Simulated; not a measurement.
# Simulated STM of Rh(110)-(1x2)-O, top site, part 4 of 4

Aim: Tersoff-Hamann images and vacuum spectra of Rh(110)-(1x2)-O, top site.

Plane-wave DFT, PBE-D3(BJ), built-in PAW (the session's first sound run).

So far, work function, upper face (eV): step 2 (relaxation, PBE D3(BJ)) 6.25; step 3 (images and spectra, PBE D3(BJ)) 6.25; step 4 (another functional: hamiltonian.xc = "rpbe") 6.10; step 5 (another functional: hamiltonian.xc = "r2scan") 6.39.

## Step 7: A changed input

Level of this step: plane-wave DFT, PBE-D3(BJ), built-in PAW; Tersoff-Hamann images.

Another changed input: it repeats the earlier run that gave the images with scf.occupations.width from 0.05 removed, scf.occupations.method from fermi_dirac to tetrahedron_uncorrected and scf.convergence.dr2_threshold from 1e-09 to 1e-11; its output block differs too.

The input, input.yaml:

```yaml
crystal:
  lattice:
    - [7.6, 0.0, 0.0]
    - [0.0, 2.6870057685, 0.0]
    - [0.0, 0.0, 24.4952036547]
  atoms:
    - { symbol: Rh, position: [0.0, 0.0, 0.3470067087] }
    - { symbol: Rh, position: [0.5, 0.0, 0.3470067087] }
    - { symbol: Rh, position: [0.25, 0.5, 0.4018542986] }
    - { symbol: Rh, position: [0.75, 0.5, 0.4018542986] }
    - { symbol: Rh, position: [0.0, 0.0, 0.4547721294] }
    - { symbol: Rh, position: [0.5, 0.0, 0.455855535] }
    - { symbol: Rh, position: [0.2433544947, 0.5, 0.5140803036] }
    - { symbol: Rh, position: [0.7566455053, 0.5, 0.5140803036] }
    - { symbol: Rh, position: [0.0, 0.0, 0.5676082604] }
    - { symbol: Rh, position: [0.5, 0.0, 0.5611071455] }
    - { symbol: O, position: [0.0, 0.0, 0.637698559] }
kpoints:
  mp_grid: { grid: [8, 22, 1] }
hamiltonian:
  xc: pbe
  dispersion: d3bj
scf:
  occupations: { method: tetrahedron_uncorrected }
  convergence: { dr2_threshold: 1.0e-11 }
  n_extra_bands: 23
efield:
  axis: 3
  dipole_correction: true
  ramp_position: 0.97
  ramp_width: 0.06
output:
  band_densities: [{ e_range: [-0.7, 0] }, { e_range: [0, 0.7] }]
  write_potential: true
  write_density: true
  volumetric_format: npy
```

Launch:

```
$ dft run input.yaml --threads 4 --pin off --max-ram 6144MiB --backend cpu --events-out ev --progress --plain --runs-dir out
```

Numbers of over 12 decimals in the logs are rounded to 6 here.

Log:

```text
[...]
Crystal: 11 atoms, lattice volume = 500.223 Å³
Basis set: ecut = 420 eV, 9853 PW (Γ)
Bands: 111, of which v1, the nominal top of the filled ones, is band 88 counted from 1 (87 counted from 0)
Symmetry: 4 space group operations
[...]
k-points: 60 of 176
[...]
SCF iter   1: F=—  HF=-64592.964478 eV  |F-HF|=—  |Δ(HF+E_count)|=         —  Δρ=1.38e-2  dr2=4.68e0  ethr=1.77e-3  p=-0.167 e·Å  D=-6.04e-2 V/Å  ΔV_dip=1.48 eV  dr2_dipole=9.19e-1  V_vac-E_F(+/−)=5.93/4.45 eV  ⟨swp⟩=7.8  Hψ=27956  notcnv=0  defer=466
[...]
SCF iter  59: F=-64592.879269 eV  HF=-64592.879269 eV  |F-HF|=3.57e-10  |Δ(HF+E_count)|=  1.53e-10  Δρ=2.47e-8  dr2=6.50e-12  ethr=1.00e-12  p=-0.182 e·Å  D=-6.59e-2 V/Å  ΔV_dip=1.62 eV  dr2_dipole=8.38e-14  V_vac-E_F(+/−)=6.25/4.64 eV  ⟨swp⟩=10.3  Hψ=24316  notcnv=0
SCF 1 converged in 59 iterations: F = -64592.879269 eV  dr2 = 6.50e-12
[...]
SCF converged after 59 iterations
Stability not checked: this state was not tested for a lower state beside it, because the mixer in use, unlike msr1, does not test its closes by its own steps (another_mixer; see scf.mixing.algorithm and scf.lower_state_search)
Free energy (F): -64592.879269 eV
[...]
Internal energy: -64592.879175 eV  (E = F + TS)
E sigma→0 (E₀):  -64592.879269 eV
Entropy (-TS):   -0.000095 eV (-0.009 meV/atom)
Fermi energy:    2.375730 eV
Dipole field:    D = -0.065937 V/Å  (p = -0.182276 e·Å, saw-weighted, corrected)
Work function:   Φ+ = 6.2514 eV   Φ− = 4.6362 eV
[...]
--- Band table (eV; the first three rows and the last of 60) ---
  k-point 0: bands = [... 84 lower, 1.7174, 2.1231, 2.1810, 2.3867, 2.3970, 2.6037, 2.6156, 2.7223, ... 19 higher]
  k-point 1: bands = [... 84 lower, 1.7914, 2.0825, 2.1547, 2.2717, 2.3131, 2.4370, 2.5660, 2.7195, ... 19 higher]
  k-point 2: bands = [... 84 lower, 1.8730, 1.8990, 2.0621, 2.1006, 2.1572, 2.2245, 2.4560, 2.4786, ... 19 higher]
  k-point 59: bands = [... 84 lower, 2.3646, 2.4952, 2.7047, 2.7963, 3.0483, 3.0529, 3.1604, 3.1776, ... 19 higher]
--- Band densities, each state counted as filled ---
  window                                       electrons  max residual (eV)  cut levels
  e_range: [-0.7, 0]                           12.079545             4.7e-7           0
  e_range: [0, 0.7]                            13.272727             3.0e-6           0
```

Elapsed: 4.1 min, on 4 threads of AMD EPYC 7B13 (Zen 3), shared host; peak memory 3.7 GiB; 16 min of CPU time.

Numbers from this step:

- work function, upper face: 6.251 eV
- work function, lower face: 4.636 eV
- dipole along the normal: -0.1823 e·Å
- decay constant at -0.7 V: 1.465 Å⁻¹
- decay constant at +0.7 V: 1.402 Å⁻¹
- step between the vacuum levels: 1.615 eV

Tip height over the top atom over a1 and a2. Constant current at the density 5.924e-07 e/Å^3, sample bias -0.7 V.

Ten even steps from '_' (3.11 Å) to '@' (3.77 Å):
```
@@@@@@%%##**++--::..________________..::--++**##%%@@@@
@@@@@@%%##**++--::..________________..::--++**##%%@@@@
@@@@@@%%##**++--::..________________..::--++**##%%@@@@
@@@@@@%%##**++--::..________________..::--++**##%%@@@@
@@@@@@%%##**++--::..________________..::--++**##%%@@@@
@@@@@@%%##**++--::..________________..::--++**##%%@@@@
@@@@@@%%##**++--::..________________..::--++**##%%@@@@
@@@@@@%%##**++--::..________________..::--++**##%%@@@@
@@@@@@%%##**++--::..________________..::--++**##%%@@@@
@@@@@@%%##**++--::..________________..::--++**##%%@@@@
@@@@@@%%##**++--::..________________..::--++**##%%@@@@
@@@@@@%%##**++--::..________________..::--++**##%%@@@@
@@@@@@%%##**++--::..________________..::--++**##%%@@@@
@@@@@@%%##**++--::..________________..::--++**##%%@@@@
@@@@@@%%##**++--::..________________..::--++**##%%@@@@
@@@@@@%%##**++--::..________________..::--++**##%%@@@@
@@@@@@%%##**++--::..________________..::--++**##%%@@@@
@@@@@@%%##**++--::..________________..::--++**##%%@@@@
```
Columns: a1 from 0 to 0.963; rows upwards: a2 from 0 to 0.944.

Tip height over the top atom over a1 and a2. Constant current at the density 1.034e-06 e/Å^3, sample bias +0.7 V.

Ten even steps from '_' (3.18 Å) to '@' (3.74 Å):
```
@@@@@@%%##**++--::..________________..::--++**##%%@@@@
@@@@@@%%##**++--::..________________..::--++**##%%@@@@
@@@@@@%%##**++--::..________________..::--++**##%%@@@@
@@@@@@%%##**++--::____________________::--++**##%%@@@@
@@@@@@%%##**++--::____________________::--++**##%%@@@@
@@@@@@%%##**++--..____________________..--++**##%%@@@@
@@@@@@%%##**==--..____________________..--==**##%%@@@@
@@@@@@%%##**==--..____________________..--==**##%%@@@@
@@@@@@%%##**==--..____________________..--==**##%%@@@@
@@@@@@%%##**==--..____________________..--==**##%%@@@@
@@@@@@%%##**==--..____________________..--==**##%%@@@@
@@@@@@%%##**++--..____________________..--++**##%%@@@@
@@@@@@%%##**++--::____________________::--++**##%%@@@@
@@@@@@%%##**++--::____________________::--++**##%%@@@@
@@@@@@%%##**++--::..________________..::--++**##%%@@@@
@@@@@@%%##**++--::..________________..::--++**##%%@@@@
@@@@@@%%##**++--::..________________..::--++**##%%@@@@
@@@@@@%%##**++--::..________________..::--++**##%%@@@@
```
Columns: a1 from 0 to 0.963; rows upwards: a2 from 0 to 0.944.

| quantity | this run | earlier run | difference |
| --- | --- | --- | --- |
| work function, upper face (eV) | 6.251 | 6.246 | 0.0049 |
| work function, lower face (eV) | 4.636 | 4.642 | -0.0059 |
| dipole along the normal (e·Å) | -0.1823 | -0.1811 | -0.0012 |
| decay constant at -0.7 V (Å⁻¹) | 1.465 | 1.466 | -5.0e-4 |
| corrugation at -0.7 V, setpoint from 3.5 Å (Å) | 0.6632 | 0.6615 | 0.0017 |
| decay constant at +0.7 V (Å⁻¹) | 1.402 | 1.402 | -1.9e-6 |
| corrugation at +0.7 V, setpoint from 3.5 Å (Å) | 0.5565 | 0.5596 | -0.0031 |

What moves beyond 0.01 in its unit (for the dipole 0.5 % and 5e-5 e·Å, for corrugations under 0.1 Å a tenth of their size): dipole along the normal (-0.00122 e·Å).

## Step 8: Outcome

```json
{
 "work function": "6.25 eV",
 "filled states, sample bias -0.2 V, setpoint the mean density at 3.5 Å": "corrugation 0.66 Å, highest 1.3 Å off the nearest upper atom (O)",
 "filled states, sample bias -0.7 V, setpoint the mean density at 3.5 Å": "corrugation 0.66 Å, highest 1.3 Å off the nearest upper atom (O)",
 "filled states, sample bias -1.5 V, setpoint the mean density at 3.5 Å": "corrugation 0.62 Å, highest 1.3 Å off the nearest upper atom (O)",
 "empty states, sample bias +0.2 V, setpoint the mean density at 3.5 Å": "corrugation 0.68 Å, highest 1.3 Å off the nearest upper atom (O)",
 "empty states, sample bias +0.7 V, setpoint the mean density at 3.5 Å": "corrugation 0.56 Å, highest 1.3 Å off the nearest upper atom (O)",
 "empty states, sample bias +1.5 V, setpoint the mean density at 3.5 Å": "corrugation 0.46 Å, highest over O"
}
```

**Reading.** The bright spots lie over a site between the upper atoms in the filled states and over a site between the upper atoms or, by bias and height, over O in the empty states, with corrugations from 0.46 to 0.68 Å. Between 3 and 5 Å the density falls as exp(−2κz) with κ from 1.32 to 1.48 Å⁻¹, so the current drops by a factor of 14 to 19 per ångström. The Tersoff-Hamann model takes an s-wave tip and leaves out forces between tip and sample. The in-plane cell was held at the value typed in, not relaxed. Spin-orbit coupling is left out, which matters for the bands of elements this heavy.

[Logs are printed without paths, hosts, clocks, repeated set-up lines and the standing remarks that a program may print on its own settings, such as how far it seeks lower states.]

[Hosts, paths, dates, database ids (printed as entryN), source tags and the programs' standing remarks are cut or masked in the printed files.]
